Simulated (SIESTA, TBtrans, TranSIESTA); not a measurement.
# Transport through Cr chain with one bond drawn out by 1.4 Å, part 4 of 5

Wanted: T(E) and the current-voltage curve of Cr chain with one bond drawn out by 1.4 Å. The current runs along the third cell vector; the first and last atoms are layers of the leads.

SIESTA 5.4.2, TranSIESTA 5.4.2 and TBtrans 5.4.2; PBEsol, numerical atomic orbitals (DZP), PseudoDojo norm-conserving files converted to PSML; Green functions with half-infinite leads (the session's first sound run).

So far. Step 9 (Self-consistent junction under bias, case first run …): Under bias the cycle did not settle; smaller steps in voltage or gentler mixing are the usual cure. The sweep ends here. Step 11 (The open system under bias, case bias reversed, bias …): The open region is not held to a fixed charge; it ends 0.017 electron under neutrality, which is small.

## Step 12: Transmission and current under bias, case bias reversed, bias -0.3 V

This step: PBEsol, numerical atomic orbitals (DZP), PseudoDojo norm-conserving files converted to PSML; open system by non-equilibrium Green functions (TBtrans 5.4.2).

TBT.fdf reads:

```
TS.Voltage -0.3 eV
%block TBT.k
  1 0 0 0.0
  0 1 0 0.0
  0 0 1 0.0
%endblock TBT.k
%block TBT.Contour.line
  from -2.0125 eV to 2.0125 eV
  delta 0.025 eV
  method mid-rule
%endblock TBT.Contour.line
TBT.T.Bulk true
TBT.DOS.Gf true
TBT.T.Eig 3
TBT.Elecs.Eta 0.0001 eV
TBT.DOS.A true
TBT.Current.Orb true
%include DEV.fdf
```

Started as:

```
> OMP_NUM_THREADS=1 mpirun -n 4 tbtrans TBT.fdf > reverse.tbt-0.3.out
```

The log of the run:

```text
[set-up: chosen lines alone; mixer, timer, moment and ruler lines and repeats of a warning are left out throughout]
                           *  WELCOME TO TBtrans  *
reinit: Reading from file TBT.fdf
reinit: System Label: DEV
tbt: Number of transport k-points = 1
tbt: Electronic temperature (reference)             =  300.0000 K
tbt: Voltage                                        =   -0.3000 Volts
tbt:           >> Electrodes <<
tbt: >> Left
tbt:   Chemical shift                               =   -0.150000 eV
tbt:   Electronic temperature                       =  300.000000 K
[...]
Left principal cell is perfect!
 Right principal cell is perfect!
Region (4): [A]-device
  [ 5 -- 8 ]
  [ 1 -- 4 ]
  [ 5 -- 7 ]
  [ 9 -- 12 ]
  [ 6 -- 8 ]
Region (3): [TRI] device region
tbt: [memory] sum of electrode and sparse: 1.025 MB
tbt: Estimated file size of DEV.TBT_UP.nc: 2.598 MB
[...]
Currents (ensure entire Fermi function window):
Left -> Right, V [V] / I [A]: -.300000     V / -.115558E-04 A
Left -> Right, V [V] / P [W]: -.300000     V / -.163748E-05 W
[...]
tbt: Estimated file size of DEV.TBT_DN.nc: 2.598 MB
[...]
Currents (ensure entire Fermi function window):
Left -> Right, V [V] / I [A]: -.300000     V / -.727639E-05 A
Left -> Right, V [V] / P [W]: -.300000     V / -.112503E-05 W
```

Run time: 3.6 s. Hardware: 4 MPI ranks of Intel Xeon Platinum 8375C at 2.90GHz (Ice Lake), shared host; peak memory 0.21 GiB.

Each spin; bias -0.3 V. Transmission against energy, zero at the mean Fermi level:

```csv
energy (eV),up,down
-2.000,0.385,8.0e-7
-1.900,0.424,6.9e-6
-1.800,0.462,0.0141
-1.700,0.499,0.0316
-1.600,0.534,0.0557
-1.500,0.568,0.0871
-1.400,0.599,0.125
-1.300,0.629,0.168
-1.200,0.658,0.213
-1.100,0.685,0.258
-1.000,0.712,0.302
-0.900,0.740,0.343
-0.800,0.768,0.380
-0.700,0.800,0.416
-0.600,0.837,0.448
-0.500,0.881,0.479
-0.400,0.953,0.509
-0.375,1.00,0.517
-0.300,0.929,0.538
-0.200,0.994,0.567
-0.100,1.06,0.596
0.000,1.14,0.626
0.100,0.830,0.656
0.200,0.852,0.686
0.300,0.874,0.718
0.400,0.895,0.749
0.500,0.915,0.780
0.600,0.934,0.811
0.700,0.952,0.842
0.800,0.968,0.869
0.900,0.981,0.895
1.000,1.06,0.920
1.100,1.27,0.941
1.200,1.37,0.961
1.300,1.42,0.979
1.400,1.46,0.992
1.500,1.47,1.00
1.550,1.48,1.00
1.600,1.47,1.00
1.700,1.46,1.00
1.800,1.44,1.00
1.900,1.40,0.995
2.000,1.34,0.987
```

The current is -18.8 μA for both spins, so I/V is 0.810 G0. TBtrans prints each spin apart. By hand: Landauer's sum over the window from -0.15 to 0.15 eV: T (mean of the spins) at five even points is 0.805, 0.841, 0.884, 0.736, 0.756, Simpson's rule gives a mean of 0.803, and I ≈ 77.48 µS × 0.803 × -0.3 V = -18.7 μA, with sharp Fermi edges.

## Step 13: Transmission and current under bias, case bias reversed, bias -0.6 V

The self-consistent run for this step, of the same form as before, is left out; it ended after 20 cycles with 0.018 electron out of balance.

Edit TBT.fdf of step 12 so:

```diff
@@ -1,2 +1,2 @@
-TS.Voltage -0.3 eV
+TS.Voltage -0.6 eV
 %block TBT.k
```

Started as:

```
> OMP_NUM_THREADS=1 mpirun -n 4 tbtrans TBT.fdf > reverse.tbt-0.6.out
```

The log of the run:

```text
[set-up: chosen lines alone; mixer, timer, moment and ruler lines and repeats of a warning are left out throughout]
                           *  WELCOME TO TBtrans  *
reinit: Reading from file TBT.fdf
reinit: System Label: DEV
tbt: Number of transport k-points = 1
tbt: Electronic temperature (reference)             =  300.0000 K
tbt: Voltage                                        =   -0.6000 Volts
tbt:           >> Electrodes <<
tbt: >> Left
tbt:   Chemical shift                               =   -0.300000 eV
tbt:   Electronic temperature                       =  300.000000 K
[...]
Left principal cell is perfect!
 Right principal cell is perfect!
Region (4): [A]-device
  [ 5 -- 8 ]
  [ 1 -- 4 ]
  [ 5 -- 7 ]
  [ 9 -- 12 ]
  [ 6 -- 8 ]
Region (3): [TRI] device region
tbt: [memory] sum of electrode and sparse: 1.025 MB
tbt: Estimated file size of DEV.TBT_UP.nc: 2.598 MB
[...]
Currents (ensure entire Fermi function window):
Left -> Right, V [V] / I [A]: -.600000     V / -.203746E-04 A
Left -> Right, V [V] / P [W]: -.600000     V / -.590404E-05 W
[...]
tbt: Estimated file size of DEV.TBT_DN.nc: 2.598 MB
[...]
Currents (ensure entire Fermi function window):
Left -> Right, V [V] / I [A]: -.600000     V / -.146583E-04 A
Left -> Right, V [V] / P [W]: -.600000     V / -.462045E-05 W
```

Elapsed: 3.4 s, on 4 MPI ranks; peak memory 0.21 GiB.

Each spin; bias -0.6 V. Table of transmission by energy, zero at the mean Fermi level:

```csv
energy (eV),up,down
-2.000,0.384,4.2e-7
-1.900,0.422,1.1e-6
-1.800,0.459,4.2e-6
-1.700,0.494,0.0155
-1.600,0.528,0.0439
-1.500,0.561,0.0769
-1.400,0.591,0.116
-1.300,0.621,0.160
-1.200,0.649,0.207
-1.100,0.677,0.254
-1.000,0.705,0.299
-0.900,0.734,0.342
-0.800,0.765,0.381
-0.700,0.800,0.417
-0.600,0.846,0.451
-0.525,0.938,0.475
-0.500,0.825,0.483
-0.400,0.885,0.513
-0.300,0.944,0.542
-0.200,1.01,0.571
-0.150,1.04,0.586
-0.100,0.798,0.600
0.000,0.796,0.630
0.100,0.816,0.660
0.200,0.845,0.690
0.300,0.869,0.721
0.400,0.891,0.753
0.500,0.912,0.784
0.600,0.932,0.814
0.700,0.950,0.843
0.800,0.966,0.870
0.900,0.980,0.896
1.000,0.990,0.920
1.100,0.996,0.944
1.200,1.28,0.963
1.300,1.41,0.980
1.400,1.47,0.993
1.500,1.49,1.00
1.550,1.49,1.00
1.600,1.49,1.00
1.700,1.47,1.00
1.800,1.43,1.00
1.900,1.37,0.994
2.000,1.28,0.986
```

The current is -35.0 μA for both spins, so I/V is 0.754 G0. TBtrans prints each spin apart.

## Step 14: Side by side

The series side by side:

```csv
bias (V),"current (A, both spins)"
-0.6,-3.50e-5
-0.3,-1.88e-5
0.3,1.88e-5
0.6,3.51e-5
```

The runs together, line up. Transmission, up against energy, zero at the mean Fermi level:

```csv
energy (eV),-0.6 = 0.6,-0.3 = 0.3
-2.000,0.384,0.385
-1.800,0.459,0.462
-1.600,0.528,0.534
-1.400,0.591,0.599
-1.200,0.649,0.658
-1.000,0.705,0.712
-0.800,0.765,0.768
-0.600,0.846,0.837
-0.525,0.938,0.869
-0.400,0.885,0.953
-0.200,1.01,0.994
-0.150,1.04,1.03
0.000,0.796,1.14
0.200,0.845,0.852
0.400,0.891,0.895
0.600,0.932,0.934
0.800,0.966,0.968
1.000,0.990,1.06
1.200,1.28,1.37
1.400,1.47,1.46
1.550,1.49,1.48
1.600,1.49,1.47
1.800,1.43,1.44
2.000,1.28,1.34
```

## Step 15: Self-consistent junction under bias

This step: PBEsol, numerical atomic orbitals (DZP), PseudoDojo norm-conserving files converted to PSML; open system by non-equilibrium Green functions (TranSIESTA 5.4.2).

The bias moves on to -0.9 V from the last converged density.

DEV.fdf reads:

```
SystemLabel DEV
NumberOfAtoms 12
NumberOfSpecies 1
%block ChemicalSpeciesLabel
  1 24 Cr
%endblock ChemicalSpeciesLabel
LatticeConstant 1.0 Ang
%block LatticeVectors
  9.000000 0.000000 0.000000
  0.000000 9.000000 0.000000
  0.000000 0.000000 30.200000
%endblock LatticeVectors
AtomicCoordinatesFormat Ang
%block AtomicCoordinatesAndAtomicSpecies
  4.500000 4.500000 1.200000 1
  4.500000 4.500000 3.600000 1
  4.500000 4.500000 6.000000 1
  4.500000 4.500000 8.400000 1
  4.500000 4.500000 10.800000 1
  4.500000 4.500000 13.200000 1
  4.500000 4.500000 17.000000 1
  4.500000 4.500000 19.400000 1
  4.500000 4.500000 21.800000 1
  4.500000 4.500000 24.200000 1
  4.500000 4.500000 26.600000 1
  4.500000 4.500000 29.000000 1
%endblock AtomicCoordinatesAndAtomicSpecies
%block DM.InitSpin
  1 4.00
  2 4.00
  3 4.00
  4 4.00
  5 4.00
  6 4.00
  7 4.00
  8 4.00
  9 4.00
  10 4.00
  11 4.00
  12 4.00
%endblock DM.InitSpin
XC.Functional GGA
XC.Authors PBEsol
PAO.BasisSize DZP
PAO.EnergyShift 0.01 Ry
PAO.SplitNorm 0.15
Mesh.Cutoff 300 Ry
ElectronicTemperature 300 K
Spin polarized
MaxSCFIterations 120
SCF.MustConverge true
SCF.DM.Tolerance 0.002
SCF.H.Tolerance 0.03 eV
TS.SCF.DM.Tolerance 0.0001
TS.SCF.H.Tolerance 3.675e-04 Ry
SCF.Mixer.Method Pulay
SCF.Mixer.Weight 0.05
SCF.Mixer.History 4
WriteMullikenPop 1
%block kgrid.MonkhorstPack
  1 0 0 0.0
  0 1 0 0.0
  0 0 5 0.0
%endblock kgrid.MonkhorstPack
%block TS.Elecs
  Left
  Right
%endblock TS.Elecs
%block TS.Elec.Left
  HS ELEC.TSHS
  DM-init bulk
  chemical-potential Left
  semi-inf-direction -A3
  electrode-position 1
  bulk true
  Eta 0.0001 eV
  Out-of-core true
  tbt.Out-of-core false
%endblock TS.Elec.Left
%block TS.Elec.Right
  HS ELEC.TSHS
  DM-init bulk
  chemical-potential Right
  semi-inf-direction +A3
  electrode-position end -1
  bulk true
  Eta 0.0001 eV
  Out-of-core true
  tbt.Out-of-core false
%endblock TS.Elec.Right
%block TS.ChemPots
  Left
  Right
%endblock TS.ChemPots
%block TS.ChemPot.Left
  mu V/2
  contour.eq
    begin
      C-Left
      T-Left
    end
%endblock TS.ChemPot.Left
%block TS.Contour.C-Left
  part circle
  from -90.0 eV + V/2 to -10 kT + V/2
  points 40
  method g-legendre
%endblock TS.Contour.C-Left
%block TS.Contour.T-Left
  part tail
  from prev to inf
  points 10
  method g-fermi
%endblock TS.Contour.T-Left
%block TS.ChemPot.Right
  mu -V/2
  contour.eq
    begin
      C-Right
      T-Right
    end
%endblock TS.ChemPot.Right
%block TS.Contour.C-Right
  part circle
  from -90.0 eV - V/2 to -10 kT - V/2
  points 40
  method g-legendre
%endblock TS.Contour.C-Right
%block TS.Contour.T-Right
  part tail
  from prev to inf
  points 10
  method g-fermi
%endblock TS.Contour.T-Right
TS.Elecs.Neglect.Principal true
TS.Contours.Eq.Pole 2.5 eV
%block TS.Contours.nEq
  neq
%endblock TS.Contours.nEq
%block TS.Contour.nEq.neq
  part line
  from -|V|/2 - 5 kT to |V|/2 + 5 kT
  delta 0.02 eV
  method mid-rule
%endblock TS.Contour.nEq.neq
SaveElectrostaticPotential true
DM.UseSaveDM true
SolutionMethod transiesta
TS.Voltage -0.9 eV
TS.SCF.dQ.Converge false
TS.Contours.nEq.Eta 0.005 eV
```

Started as:

```
> OMP_NUM_THREADS=1 mpirun -n 4 siesta DEV.fdf > reverse.scf-0.9.out
```

The log of the run:

```text
[set-up: chosen lines alone; mixer, timer, moment and ruler lines and repeats of a warning are left out throughout]
                           *  WELCOME TO SIESTA  *
reinit: Reading from file DEV.fdf
reinit: System Label: DEV
Semicore shell(s) with  8 electrons included in the valence for Cr
# WARNING: This information might be incomplete!
siesta: System type = chain
initatomlists: Number of atoms, orbitals, and projectors:     12   228   216
redata: Spin configuration                          = collinear
redata: Mesh Cutoff                                 =   300.0000 Ry
redata: Max. number of SCF Iter                     =      120
Total number of electrons:   168.000000
siesta: k-grid: Number of k-points = 3
ts: Voltage                                         =   -0.9000 Volts
ts: Electronic temperature                          =  300.000000 K
ts: Solution method                                 =    BTD
ts:           >> Electrodes <<
ts: >> Left
ts:   Semi-infinite direction for electrode         = negative wrt. E3
ts:   Chemical shift                                =   -0.450000 eV
ts:   Electronic temperature                        =  300.000000 K
ts:   Bulk H, S in electrode region                 =    T
ts: >> Right
ts:   Semi-infinite direction for electrode         = positive wrt. E3
ts:   Chemical shift                                =    0.450000 eV
ts:   Electronic temperature                        =  300.000000 K
ts:   Bulk H, S in electrode region                 =    T
ts:            >> Residual contour <<
ts:    Number of poles                              =   16
ts:    Number of poles                              =   16
ts:          >> Equilibrium contour <<
ts:         >> non-Equilibrium contour <<
 Left principal cell is perfect!
 Right principal cell is perfect!
Attempting to read DM, EDM from TSDE file... Succeeded...
                     *  WELCOME TO TRANSIESTA  *
InitMesh: MESH = 96 x 96 x 320 = 2949120
InitMesh: Mesh cutoff (required, used) =   300.000   310.305 Ry
[...]
transiesta: Charge distribution, target =    168.00000
Total charge                  [Q]  :    114.49455     53.48721    167.98176
Device                        [D]  :     37.80910     17.50210
Left                          [E1] :    37.64906     17.64263
Left                 / device [C1] :     0.47628      0.21103
Right                         [E2] :    37.64906     17.64263
Right                / device [C2] :     0.46308      0.22849
Other                         [O]  :      0.44798      0.26034
Excess charge                [dQ]  : -1.82391E-02
ts-q:         D        E1        C1        E2        C2         dQ    Qup-Qdn
ts-q:    55.228    55.292     0.566    55.292     0.703 -0.212E+00  0.610E+02
[...]
iscf     Eharris(eV)        E_KS(eV)     FreeEng(eV)     dDmax    Ef(eV) dHmax(eV)
ts-scf:    1   -36034.810662   -36038.005962   -36038.005962  0.060630 -3.201255  4.539275
ts-q:    55.559    55.292     0.722    55.292     0.686  0.259E+00  0.611E+02
ts-scf:    2   -36044.383646   -36041.987272   -36041.987272  0.080465 -3.201255  3.284485
[... further lines left out ...]
ts-scf:  118   -36039.892311   -36039.882389   -36039.882389  0.002471 -3.201255  0.215598
ts-q:    55.294    55.292     0.700    55.292     0.687 -0.275E-01  0.609E+02
ts-scf:  119   -36040.126684   -36040.003243   -36040.003243  0.012938 -3.201255  0.137520
ts-q:    55.300    55.292     0.690    55.292     0.687 -0.311E-01  0.610E+02
ts-scf:  120   -36040.025056   -36040.014306   -36040.014306  0.012650 -3.201255  0.161552
SCF_NOT_CONV: SCF did not converge in maximum number of steps (required).
[...]
Stopping Program from Node:    2
```

The job ended after 2.8 min (4 MPI ranks; peak memory 1.2 GiB).

No converged result was reached; the numbers in the log don't describe the system.

Under bias the cycle did not settle; smaller steps in voltage or gentler mixing are the usual cure. The sweep ends here.

## Step 16: Current against voltage, case bias reversed

This step: PBEsol, numerical atomic orbitals (DZP), PseudoDojo norm-conserving files converted to PSML; open system by non-equilibrium Green functions (SIESTA post-processed).

Current through one cell, both spins against bias:

```csv
bias (V),self-consistent (μA),from the zero-bias transmission (μA)
0.000,0,0
-0.300,-18.8,-20.3
-0.600,-35.0,-39.1
```

(Continued in part 5 of 5.)

[Logs are printed without paths, hosts, clocks, repeated set-up lines and the standing remarks that a program may print on its own settings, such as how far it seeks lower states.]

[Hosts, paths, dates, database ids (printed as entryN), source tags and the programs' standing remarks are cut or masked in the printed files.]

[The hand estimate by Mott's formula is printed only where it lies within 25 % of the full integral.]
